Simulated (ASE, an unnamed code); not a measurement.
**How settings change the result for 1/2<111> screw dislocation dipole in Li (180 atoms)**

One fixed geometry of 1/2<111> screw dislocation dipole in Li (180 atoms) is solved on a ladder of settings.

Program: the unnamed code. Level of theory: Kohn-Sham DFT, PBE, PAW (set soft_2), localised support functions (medium). Results are calculated unless marked as measured.

In doubt: too few empty bands were carried, so the values of those runs are not to be relied on.

**1. Set-up**

The cell holds 180 atoms: 180 Li. Its edges and angles: a = 51.586 Å, b = 24.866 Å, c = 3.040 Å, α = 93.5°, β = 90.0°, γ = 90.0°. It derives from Li (bcc). Bcc Li (a = 3.51 Å), x, y, z along [11-2], [-110], [111], 6 x 5 x 1 period; two opposite 1/2<111> screw dislocations along z, half a cell apart on one glide plane, laid by the isotropic elastic field summed over images, cell tilted by half the Burgers vector; not relaxed, displaced by a Gaussian of 0.02 Å.

Before any run, some limits are plain. The cell is under 6 Å thick along one periodic direction, so every atom has periodic images of itself close by, which move with it. The host structure and its lattice constant were typed by rule, without a check against the phase diagram.

**2. Support functions medium**

This cell is solved in support functions at the level medium, which serves as the reference here; no plane-wave run stands beside it.

File input.yaml:

```yaml
crystal:
  lattice:
    - [51.58625, 0.0, 0.0]
    - [0.0, 24.81945, -1.51985]
    - [0.0, 0.0, 3.03975]
  atoms:
    - { symbol: Li, position: [0.9173, 0.09951, 0.16656] }
    - { symbol: Li, position: [0.97181, 0.1007, 0.49026] }
    - { symbol: Li, position: [0.83401, 0.99939, 0.16868] }
    - { symbol: Li, position: [0.88879, 0.00118, 0.48501] }
    - { symbol: Li, position: [0.94432, 0.99969, 0.83824] }
    - { symbol: Li, position: [0.91624, 0.29986, 0.16492] }
    - { symbol: Li, position: [0.97224, 0.30047, 0.49886] }
    - { symbol: Li, position: [0.83378, 0.20073, 0.18673] }
    - { symbol: Li, position: [0.88924, 0.19945, 0.50656] }
    - { symbol: Li, position: [0.94408, 0.19978, 0.84307] }
    - { symbol: Li, position: [0.74973, 0.09968, 0.19623] }
    - { symbol: Li, position: [0.80523, 0.09946, 0.51623] }
    - { symbol: Li, position: [0.86068, 0.10019, 0.85142] }
    - { symbol: Li, position: [0.66695, 0.99985, 0.18157] }
    - { symbol: Li, position: [0.72193, 0.00136, 0.51299] }
    - { symbol: Li, position: [0.77753, 0.00015, 0.85203] }
    - { symbol: Li, position: [0.91671, 0.5005, 0.15892] }
    - { symbol: Li, position: [0.97209, 0.49908, 0.48654] }
    - { symbol: Li, position: [0.83325, 0.40047, 0.17426] }
    - { symbol: Li, position: [0.88925, 0.40023, 0.50436] }
    - { symbol: Li, position: [0.94415, 0.40101, 0.83516] }
    - { symbol: Li, position: [0.74988, 0.30039, 0.22223] }
    - { symbol: Li, position: [0.80599, 0.30122, 0.53685] }
    - { symbol: Li, position: [0.86057, 0.29884, 0.8378] }
    - { symbol: Li, position: [0.66673, 0.20071, 0.29929] }
    - { symbol: Li, position: [0.72144, 0.19975, 0.58058] }
    - { symbol: Li, position: [0.77787, 0.20061, 0.86892] }
    - { symbol: Li, position: [0.58326, 0.10015, 0.28123] }
    - { symbol: Li, position: [0.63897, 0.1001, 0.58441] }
    - { symbol: Li, position: [0.69459, 0.1001, 0.90101] }
    - { symbol: Li, position: [0.50046, 0.00015, 0.20325] }
    - { symbol: Li, position: [0.55531, 0.00034, 0.53607] }
    [... 142 atom lines left out ...]
    - { symbol: Li, position: [0.19449, 0.90142, 0.80661] }
    - { symbol: Li, position: [0.00028, 0.80105, 0.14341] }
    - { symbol: Li, position: [0.0558, 0.80114, 0.48113] }
    - { symbol: Li, position: [0.1108, 0.7998, 0.78702] }
    - { symbol: Li, position: [0.02767, 0.69968, 0.80771] }
    - { symbol: Li, position: [0.02764, 0.89856, 0.82239] }
kpoints:
  mp_grid: { grid: [1, 1, 7] }
hamiltonian:
  xc: pbe
scf:
  occupations: { method: fermi_dirac, width: 0.1 }
  eigensolver: { kind: { support_functions: { accuracy: medium } } }
  max_iter: 150
output:
  forces: true
  stress: true
  write_density: true
  write_potential: true
  volumetric_format: npy
```

Started as:

```console
dft run input.yaml --threads 4 --pin off --max-ram 8192MiB --backend cpu --events-out ev --progress --plain --runs-dir out
```

Numbers of over 12 decimals in the logs are rounded to 6 here.

Output:

```text
Warning: scf.eigensolver.kind.support_functions: disabling space-group detection — the functions' gradient is summed over unrotated k-points, so no spatial operation reduces the k-mesh or symmetrises the density; time reversal is kept, so that k and −k are solved as one point where they differ and the mesh holds both, and exact exchange and, on two spinor components, a DFT+U term hold to it where the run has them: [...]
settings of this run that can trade accuracy for cost: scf.eigensolver.kind.support_functions [...]
Engine: dft, x86_64-unknown-linux-gnu
Pseudopotentials: kind: paw
Pseudopotential: Li, paw, valence charge 3, recommended cutoff 420 eV (normal), Li.paw
[... 5 lines on functional and potentials left out ...]
Crystal: 180 atoms, lattice volume = 3891.921 Å³
Basis set: ecut = 420 eV, 75647 PW (Γ), exchange–correlation on 720×360×48 points (8 copies of the dense FFT grid, shifted against one another)
Bands: 324, of which v1, the nominal top of the filled ones, is band 270 counted from 1 (269 counted from 0)
Symmetry: 1 space group operations
k-points: 4 of 7 (time reversal used)
[... 3 lines on functional and potentials left out ...]
Initial density: superposition of atomic densities (chi_scale 0.1, normalization cell)
Initial wavefunctions: pseudopotential atomic-orbital guess
Eigensolver: Support functions (medium, 216×108×12 points, laid for a spacing of at most 0.257060 Å, radius 4.165419 Å, 1 species' potentials softened for the grid, 1 wholly corrected for its errors in the mean over positions, 1 with the egg-box correction, energy correction by stochastic trace)
Functional: x = pbe(κ = 0.804, μ = 0.219515), c = pbe(β = 0.066725)
SCF iter   1: F=—  HF=-36833.136190 eV  |F-HF|=—  |Δ(HF+E_count)|=         —  Δρ=3.76e-3  dr2=1.05e0  ethr=1.00e-1
preconditioner: auto → Kerker (q_TF=auto, 1.963 Å⁻¹)  [metal: Δε(μ)=0.011 eV  Ē_g=2.126 eV  σ=0.100 eV  W_gap=0.03  n_scr=386 (ndim 8)  ℏωp=8.0 eV  f_vac=0.000  D(μ)=72.49/eV (n_scr^D=340)]
SCF iter   2: F=—  HF=-36844.110358 eV  |F-HF|=—  |Δ(HF+E_count)|=    1.10e1  Δρ=2.03e-3  dr2=2.06e-1  ethr=1.95e-4
SCF iter   3: F=—  HF=-36844.396201 eV  |F-HF|=—  |Δ(HF+E_count)|=   2.86e-1  Δρ=7.99e-4  dr2=3.88e-2  ethr=3.82e-5  κ⁻¹=1.0e0(r=1)
SCF iter   4: F=—  HF=-36844.460297 eV  |F-HF|=—  |Δ(HF+E_count)|=   6.41e-2  Δρ=1.60e-4  dr2=1.14e-3  ethr=7.18e-6  κ⁻¹=3.8e-3(r=2)
SCF iter   5: F=—  HF=-36844.467859 eV  |F-HF|=—  |Δ(HF+E_count)|=   7.56e-3  Δρ=2.19e-5  dr2=3.59e-5  ethr=2.11e-7  κ⁻¹=1.1e-4(r=3)
SCF iter   6: F=—  HF=-36844.471384 eV  |F-HF|=—  |Δ(HF+E_count)|=   3.52e-3  Δρ=7.54e-6  dr2=2.16e-6  ethr=6.65e-9  κ⁻¹=2.0e-5(r=4)
SCF iter   7: F=—  HF=-36844.474337 eV  |F-HF|=—  |Δ(HF+E_count)|=   2.95e-3  Δρ=2.40e-6  dr2=2.80e-7  ethr=4.00e-10  κ⁻¹=1.6e-6(r=5)
SCF iter   8: F=—  HF=-36844.475836 eV  |F-HF|=—  |Δ(HF+E_count)|=   1.50e-3  Δρ=1.05e-6  dr2=2.31e-8  ethr=5.18e-11  κ⁻¹=5.9e-8(r=6)
SCF iter   9: F=-36844.476981 eV  HF=-36844.476981 eV  |F-HF|=2.35e-8  |Δ(HF+E_count)|=   1.14e-3  Δρ=7.09e-7  dr2=9.45e-9  ethr=4.28e-12
the highest band holds 1.345e-1 of 2 at k-index 0, k = (0.0000, 0.0000, 0.0000), over the threshold 1e-3 (by scf.eigensolver.empty_state_threshold) — raise scf.n_extra_bands (try 378 bands in all)
SCF 1 converged in 9 iterations: F = -36844.486692 eV  dr2 = 9.45e-9
  greatest PAW one-centre occupation: 1.000 electrons in one spin orbital (limit 2), on the Li atom at site 40 (counted from 0), in its partial waves of l = 0
SCF converged after 9 iterations
Stability not checked: this state was not tested for a lower state beside it, because the mixer in use, unlike msr1, does not test its closes by its own steps (another_mixer; see scf.mixing.algorithm and scf.lower_state_search)
Free energy (F): -36844.486692 eV
Harris-Foulkes:  -36844.486692 eV  (|F-HF|=2.35e-8)
Internal energy: -36841.961954 eV  (E = F + TS)
E sigma→0 (E₀):  -36843.224323 eV
Entropy (-TS):   -2.524738 eV (-14.026 meV/atom)
Fermi energy:    0.816587 eV
--- Per-component energies (eV) ---
  E_band       = -16582.352579
  E_kinetic    = 3778.253403
  E_local      = -24152.322144  (includes V_loc(G=0)·N_el)
  E_nonlocal   = -5988.968132
  E_softening  = -0.019200  (part of E_nonlocal)
  E_grid_corr  = -0.005258  (part of E_nonlocal)
  E_hartree    = 7182.129187
  E_xc         = -1793.919791
  E_vxc        = -2308.633320  (∫ρ·V_xc dr)
  E_paw        = -3780.704101  (= ΣΔE_a)
  E_vpaw       = -2274.955846  (= ΣTr[D̂ρ^β])
  E_aug_tail   = 0.002036  (compensation charges beyond the density's cutoff)
  E_ewald      = -12086.422701
  E_smearing   = -2.524738  (= −TS)
  E_closure    = -0.000000  (closes the sum)
  E_support_correction = -0.009711  (second-order, or where that is not computed along the SCF)
  E_support_correction_error = 9.8e-4  (of E_support_correction; not in F)
  Σ components = -36844.486692   (vs F -36844.486692, Δ=0.00e0)
--- Forces (eV/Å), atoms counted from 1 ---
  atom   1  Li    -0.04922750     0.01755491    -0.00706875
  atom   2  Li     0.04913396    -0.02809602     0.01726770
  atom   3  Li    -0.06075857     0.02691266     0.00194117
  atom   4  Li     0.02690273    -0.03849668     0.01468781
  atom   5  Li    -0.01732214     0.00993503    -0.02118979
  atom   6  Li     0.01470817     0.00658289     0.00202806
  atom   7  Li    -0.02590704     0.00030286     0.00888816
  atom   8  Li    -0.03541294    -0.01841024     0.00252405
  atom   9  Li    -0.01240106    -0.00462989    -0.00056987
  atom  10  Li     0.03929750     0.01597301    -0.00428550
  atom  11  Li     0.01768538     0.04028071     0.00179148
  atom  12  Li     0.01898253     0.01487829    -0.00573239
  atom  13  Li     0.02996207    -0.00258642    -0.01104192
  atom  14  Li    -0.02702297     0.00222102     0.00151941
[...]
atom 179  Li    -0.00968848     0.01934894    -0.00365019
  atom 180  Li     0.00780890     0.04417679     0.00377667
  max |Σ_I F_I| component: 1.20e-2 eV/Å
--- Stress (GPa, compression-positive) ---
       -0.842096      -0.006469       0.023358
       -0.006469      -0.605783       0.139928
        0.023358       0.139928      -0.986150
  P = ⅓ Tr σ = -0.8113 GPa (-8.113 kbar)
--- Band table (eV) ---
  k-point 0: bands = ["-45.8552", "-45.8463", "-45.8437", "-45.8374", [... 308 levels ...], "0.8905", "0.8934", "0.8957", "0.9359", "0.9406", "0.9432", "0.9489", "1.0435", "1.0451", "1.0458", "1.0487", "1.0795"]
[...]
guard bands above this table: 0 of the run's 324 bands, where the rule asks 46: the bands that hold charge and the lowest empty level above them stay in the table. A level can be missing at the table's top as with no guard band: raise scf.n_extra_bands
settings of this run that can trade accuracy for cost: scf.eigensolver.kind.support_functions [...]
```

Elapsed: 1.9 min, on 4 threads of Intel Xeon 6975P-C (Granite Rapids), shared host; peak memory 4 GiB; 7.4 min of CPU time.

The program notes that the band table was not solved further than the SCF left it, too few empty bands were carried and it switched symmetry off.

Read from the output:

- free energy: -36844.4867 eV
- free energy per atom: -204.6916 eV/atom
- SCF cycles: 9
- pressure: -0.8113 GPa
- r.m.s. force component: 0.02668 eV/Å
- longest force: 0.1516 eV/Å
- Fermi energy: 0.8166 eV
- levels partly filled by over 2 per cent: 127

The r.m.s. force component of 0.027 eV/Å and the pressure of -0.81 GPa set the scale for the differences below.

**3. Support functions high**

The support functions are set to the level high, against medium in the reference.

This step: Kohn-Sham DFT, PBE, PAW (set soft_2), localised support functions (high) (unnamed code).

input.yaml, the sections that differ from step 2:

```yaml
scf:
  occupations: { method: fermi_dirac, width: 0.1 }
  eigensolver: { kind: { support_functions: { accuracy: high } } }
  max_iter: 150
output:
  forces: true
  stress: true
# crystal, kpoints, hamiltonian: as in step 2
```

Output:

```text
Warning: scf.eigensolver.kind.support_functions: disabling space-group detection — the functions' gradient is summed over unrotated k-points, so no spatial operation reduces the k-mesh or symmetrises the density; time reversal is kept, so that k and −k are solved as one point where they differ and the mesh holds both, and exact exchange and, on two spinor components, a DFT+U term hold to it where the run has them: [...]
settings of this run that can trade accuracy for cost: scf.eigensolver.kind.support_functions [...]
Engine: dft, x86_64-unknown-linux-gnu
Pseudopotentials: kind: paw
Pseudopotential: Li, paw, valence charge 3, recommended cutoff 420 eV (normal), Li.paw
Functional definition: PBE
  parameter kappa = 0.804
  parameter beta = 0.066725
  exchange = pbe_x(kappa = kappa, mu = beta*pi^2/3)
  correlation = pbe_c(beta = beta)
Error: memory limit exceeded: the `scf loop` phase needs 8.65 GiB against the run's memory maximum of 8.00 GiB; largest carriers: support functions 7.09 GiB, density mixer 0.54 GiB, unmodelled-tail allowance 0.36 GiB, iteration grids 0.17 GiB, support function tables 0.13 GiB; [...]
with nothing else changed it takes a maximum of at least 8.65 GiB, with nothing to spare, and 9.52 GiB leaves up to a tenth: --max-ram 9.52GiB where that set the maximum, else more of the term that did, and with no share typed, where 9.52 GiB is over 0.88 of the host's memory or its container's limit, [...]
```

Wall time 0.78 s (4 threads); peak memory 0.52 GiB.

The run ended with an error.

The program's message: “Error: memory limit exceeded: the `scf loop` phase needs 8.65 GiB against the run's memory maximum of 8.00 GiB; largest carriers: support functions 7.09 GiB, density mixer 0.54 GiB, unmodelled-tail al …”

The refusal is over memory: the job needs 8.65 GiB where 8.00 GiB were allowed.

**4. Support functions high**

After the refusal for memory the run is tried again with basis.xc_grid typed, in the hope of saving memory. Against the reference, the exchange-correlation grid changes.

Changes to input.yaml since step 3:

```diff
@@ -18 +18,3 @@
   stress: true
+basis:
+  xc_grid: 1
```

Output:

```text
Warning: scf.eigensolver.kind.support_functions: disabling space-group detection — the functions' gradient is summed over unrotated k-points, so no spatial operation reduces the k-mesh or symmetrises the density; time reversal is kept, so that k and −k are solved as one point where they differ and the mesh holds both, and exact exchange and, on two spinor components, a DFT+U term hold to it where the run has them: [...]
Warning: support functions under the default level of basis.xc_grid: at basis.xc_grid: 1 exchange and correlation are summed on fewer points, where forces can miss the bounds of the functions' level; take no difference of energies between a run at 1 and one at another level, and run at basis.xc_grid: [...]
settings of this run that can trade accuracy for cost: scf.eigensolver.kind.support_functions [...]
Engine: dft, x86_64-unknown-linux-gnu
Pseudopotentials: kind: paw
Pseudopotential: Li, paw, valence charge 3, recommended cutoff 420 eV (normal), Li.paw
[... 5 lines on functional and potentials left out ...]
Error: memory limit exceeded: the `scf loop` phase needs 8.74 GiB against the run's memory maximum of 8.00 GiB; largest carriers: support functions 7.09 GiB, density mixer 0.54 GiB, iteration grids 0.38 GiB, unmodelled-tail allowance 0.36 GiB, support function tables 0.13 GiB; [...]
with nothing else changed it takes a maximum of at least 8.75 GiB, with nothing to spare, and 9.62 GiB leaves up to a tenth: --max-ram 9.62GiB where that set the maximum, else more of the term that did, and with no share typed, where 9.62 GiB is over 0.88 of the host's memory or its container's limit, [...]
```

Run time: 0.78 s. Hardware: 4 threads; peak memory 0.52 GiB.

The run ended with an error.

The program's message: “Error: memory limit exceeded: the `scf loop` phase needs 8.74 GiB against the run's memory maximum of 8.00 GiB; largest carriers: support functions 7.09 GiB, density mixer 0.54 GiB, iteration grids 0. …”

The refusal is over memory: the job needs 8.74 GiB where 8.00 GiB were allowed.

**5. R2SCAN+rVV10**

The model changes to r2SCAN+rVV10: the semilocal functional is swapped along with the treatment of dispersion, so the differences belong to both.

This step: Kohn-Sham DFT, r2SCAN+rVV10, PAW (set soft_2), localised support functions (medium) (unnamed code).

input.yaml, the sections that differ from step 4:

```yaml
hamiltonian:
  xc: r2scan
  dispersion: rvv10
scf:
  occupations: { method: fermi_dirac, width: 0.1 }
  eigensolver: { kind: { support_functions: { accuracy: medium } } }
  max_iter: 150
# crystal, kpoints, output: as in step 4
# basis: removed
```

Output:

```text
Warning: scf.eigensolver.kind.support_functions: disabling space-group detection — the functions' gradient is summed over unrotated k-points, so no spatial operation reduces the k-mesh or symmetrises the density; time reversal is kept, so that k and −k are solved as one point where they differ and the mesh holds both, and exact exchange and, on two spinor components, a DFT+U term hold to it where the run has them: [...]
settings of this run that can trade accuracy for cost: scf.eigensolver.kind.support_functions [...]
Engine: dft, x86_64-unknown-linux-gnu
Pseudopotentials: kind: paw
Pseudopotential: Li, paw, valence charge 3, recommended cutoff 500 eV (meta_gga), Li.paw
[... 6 lines on functional and potentials left out ...]
Error: memory limit exceeded: the `scf loop` phase needs 9.29 GiB against the run's memory maximum of 8.00 GiB; largest carriers: support functions 5.41 GiB, density mixer 1.15 GiB, nonlocal-correlation fold 1.12 GiB, unmodelled-tail allowance 0.36 GiB, iteration grids 0.35 GiB; [...]
with nothing else changed it takes a maximum of at least 9.30 GiB, with nothing to spare, and 10.22 GiB leaves up to a tenth: --max-ram 10.22GiB where that set the maximum, else more of the term that did, and with no share typed, where 10.22 GiB is over 0.88 of the host's memory or its container's limit, [...]
```

Run time: 0.73 s. Hardware: 4 threads; peak memory 0.57 GiB.

The run ended with an error.

The program's message: “Error: memory limit exceeded: the `scf loop` phase needs 9.29 GiB against the run's memory maximum of 8.00 GiB; largest carriers: support functions 5.41 GiB, density mixer 1.15 GiB, nonlocal-correlati …”

The refusal is over memory: the job needs 9.29 GiB where 8.00 GiB were allowed.

**6. R2SCAN+rVV10**

After the refusal for memory the run is tried again with basis.xc_grid typed, in the hope of saving memory. Against the reference, the functional becomes r2SCAN, the dispersion term changes and the exchange-correlation grid changes.

Changes to input.yaml since step 5:

```diff
@@ -19 +19,3 @@
   stress: true
+basis:
+  xc_grid: 2
```

Output:

```text
Warning: scf.eigensolver.kind.support_functions: disabling space-group detection — the functions' gradient is summed over unrotated k-points, so no spatial operation reduces the k-mesh or symmetrises the density; time reversal is kept, so that k and −k are solved as one point where they differ and the mesh holds both, and exact exchange and, on two spinor components, a DFT+U term hold to it where the run has them: [...]
settings of this run that can trade accuracy for cost: scf.eigensolver.kind.support_functions [...]
Engine: dft, x86_64-unknown-linux-gnu
Pseudopotentials: kind: paw
Pseudopotential: Li, paw, valence charge 3, recommended cutoff 500 eV (meta_gga), Li.paw
Functional definition: r2SCAN+rVV10
  parameter k0 = 0.174
  parameter k1 = 0.065
  parameter a1 = 4.9479
  exchange = r2scan_x(k0 = k0, k1 = k1, a1 = a1)
  correlation = r2scan_c + rvv10(11.95, 0.0093)
Error: memory limit exceeded: the `scf loop` phase needs 9.22 GiB against the run's memory maximum of 8.00 GiB; largest carriers: support functions 5.41 GiB, density mixer 1.15 GiB, nonlocal-correlation fold 1.09 GiB, unmodelled-tail allowance 0.36 GiB, iteration grids 0.35 GiB; [...]
with nothing else changed it takes a maximum of at least 9.23 GiB, with nothing to spare, and 10.15 GiB leaves up to a tenth: --max-ram 10.15GiB where that set the maximum, else more of the term that did, and with no share typed, where 10.15 GiB is over 0.88 of the host's memory or its container's limit, [...]
```

Elapsed: 0.72 s, on 4 threads; peak memory 0.58 GiB.

The run ended with an error.

The program's message: “Error: memory limit exceeded: the `scf loop` phase needs 9.22 GiB against the run's memory maximum of 8.00 GiB; largest carriers: support functions 5.41 GiB, density mixer 1.15 GiB, nonlocal-correlati …”

The refusal is over memory: the job needs 9.22 GiB where 8.00 GiB were allowed.

[end of part 1 of 2]

[Logs are printed without paths, hosts, clocks, repeated set-up lines and the standing remarks that a program may print on its own settings, such as how far it seeks lower states.]

[Hosts, paths, dates, database ids (printed as entryN), source tags and the programs' standing remarks are cut or masked in the printed files.]
